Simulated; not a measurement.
# Te2Mo monolayer (2H): energy less the reference against strain, fitted and tested on a withheld row

System: Te2Mo monolayer (2H), 1 Mo and 2 Te in the cell. From the study “Te2Mo monolayer (2H): modes against uniaxial strain along a, the zigzag direction, with the width clamped”.

Method: DFT PBEsol, scalar-relativistic, plane waves, PAW; PAW set soft_1. Settings shared by all rows: cutoff 420 eV, 9×9×1 k-mesh. The width is clamped, so the contraction across the strain that a free sheet shows is left out. Spin-orbit coupling is left out, which can matter for the heavy elements here. The starting cell was built on a prototype and not taken from a measurement. The PAW files were made for PBE; the program adapts parts of them to the functional of the run, but their partial waves stay those of PBE, an approximation that was not tested in this session. Only the zone centre was solved, so an instability at another wavevector cannot show here.

Energies are extrapolated to zero smearing, and E0 is that at rest; the cell is clamped and the atoms are relaxed.

Results; the value marked ? is withheld:

```csv
strain (%),energy less the reference (meV/atom)
-3,9.94
-2,?
-1,1.04
0,0.00
1,0.98
2,3.78
3,8.26
4,14.26
5,21.64
```

Q: Choose a law, fit it, and give the withheld energy less the reference (strain = -2 %).

**Law.** Counted from rest, the energy starts with the square of the strain, and a cubic term holds the first anharmonic part. In symbols, E = c2 x² + c3 x³, x in %, with energy less the reference in meV/atom.

**Fit.** Least squares on 7 rows gives c2 = 1.0124 and c3 = -0.029674.

| strain (%) | computed | fit | computed − fit |
| --- | --- | --- | --- |
| -3 | 9.94 | 9.913 | 0.027 |
| -1 | 1.04 | 1.042 | -0.002 |
| 1 | 0.98 | 0.983 | -0.003 |
| 2 | 3.78 | 3.812 | -0.032 |
| 3 | 8.26 | 8.310 | -0.050 |
| 4 | 14.26 | 14.299 | -0.039 |
| 5 | 21.64 | 21.601 | 0.039 |

The cubic term is negative, so stretching costs less than compression of the same size.

**Prediction.** At strain = -2 % the law predicts 4.287 meV/atom. The computed value is 4.28 meV/atom, within one unit of its last digit of the prediction. The row lies between fitted rows, so this is an interpolation. The miss is of the size of the rounding of the printed values.

Measured cost of this study's runs, whether or not they are used above (PBEsol, Te2Mo, 3 atoms, k-mesh 9×9×1, cutoff 420 eV), all on 4 threads of Arm Neoverse V1, shared host:

| run | runs | wall time |
| --- | --- | --- |
| cell relaxation | 2 | 10 to 27 s each |
| DFPT phonons | 9 | 52 to 80 s each |
| relaxation of atoms | 8 | 27 to 35 s each |

[Logs are printed without paths, hosts, clocks, repeated set-up lines and the standing remarks that a program may print on its own settings, such as how far it seeks lower states.]

[Hosts, paths, dates, database ids (printed as entryN), source tags and the programs' standing remarks are cut or masked in the printed files.]
